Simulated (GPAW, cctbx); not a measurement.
# V3Pt: what bonding does to one electron reflection, worked out

V3Pt, Pm-3m (no. 221), a = 3.8369 Å, b = 3.8369 Å, c = 3.8369 Å, α = 90.00°, β = 90.00°, γ = 90.00°.

```csv
atom,mult.,x,y,z
Pt1,1,0,0,0
V1,3,0,1/2,1/2
```

The structure was built from the Cu3Au structure type, with a starting volume within about 10 % of a database entry's, and then relaxed; it need not be the stable form.

A DFT run (GPAW, PBE, 450 eV, 6×6×6 k-points, Fermi–Dirac width 0.1 eV, spin-polarised) gives the static X-ray structure factor of 010 as 52.211 e for the conventional cell; superposed free atoms give 52.473 e. **Problem.** Find the Fourier component V of the crystal potential and the two-beam extinction distance at 80 kV in both cases.

## Step 1: Geometry

The cell volume is Ω = 56.49 Å³ and d(010) = 3.8369 Å, so g = 1/d = 0.2606 Å⁻¹.

## Step 2: The nuclei

Electrons feel nuclei as well as electrons, so the nuclear charges are summed with the same phases.

Phase sums Σ exp(2πi h·x), turned so that the total is real and positive: Pt +1.000, V -1.000. Then F_Z = 78 × (+1.000) + 23 × (-1.000) = 55.00 e. The electron term has the same sign for this reflection.

## Step 3: Mott–Bethe

Poisson's equation, term by term, gives V = (e/4πε₀)(F_Z − F)/(πΩg²), with e/4πε₀ = 14.3996 V Å.

The prefactor is 14.3996 × 3.8369²/(π × 56.49) = 1.19459 V per electron. Free atoms: (55.00 − 52.473) × 1.19459 = 3.019 V. Crystal: (55.00 − 52.211) × 1.19459 = 3.332 V. F changes by -0.50 % and V by +10.4 %: the same 0.26 e is measured against F_Z − F = 2.5 e in place of F = 52.5 e.

## Step 4: Extinction distance

In the two-beam case ξ = 1/(λU) with U = 2γm₀eV/h², that is ξ = 150.41 V Å²/(γλV).

At 80 kV, λ = 0.04176 Å and γ = 1.1566. Free atoms: ξ = 1032 Å. Crystal: ξ = 935 Å. The thickness fringes go as sin²(πt/ξ), so the two patterns slip by a quarter of a period when t|1/ξ₁ − 1/ξ₀| = 1/4, at t ≈ 249 nm. Thermal motion, absorption and many-beam coupling, left out here, change a real pattern.

## Step 5: Answer

V(010) is 3.33 V against 3.02 V, and ξ is 935 against 1032 Å. Limits: static atoms, two beams.

Wall times of the underlying runs (V3Pt), on shared hosts:

| program | run | level | atoms | k-mesh | cutoff | hardware | wall time |
| --- | --- | --- | --- | --- | --- | --- | --- |
| GPAW | relaxation | PBE, spin-polarised | 4 | 5×5×5 | 570 eV | 4 MPI ranks of Arm Neoverse N1 | 81 s |
| GPAW | SCF and density | PBE, spin-polarised | 4 | 6×6×6 | 450 eV | 4 MPI ranks of Arm Neoverse N1 | 34 s |
| cctbx | structure factors | – | – | – | – | 1 thread of Arm Neoverse N1 | 0.52 s |

Each time is that of one step. Some steps read the files of earlier runs, which need not all be listed here.

[Outputs are excerpts: Python notices, other lines and further rows are left out; steps that failed or that the build refused (PBEsol, TPSS) are not shown.]

[Logs are printed without paths, hosts, clocks, repeated set-up lines and the standing remarks that a program may print on its own settings, such as how far it seeks lower states.]
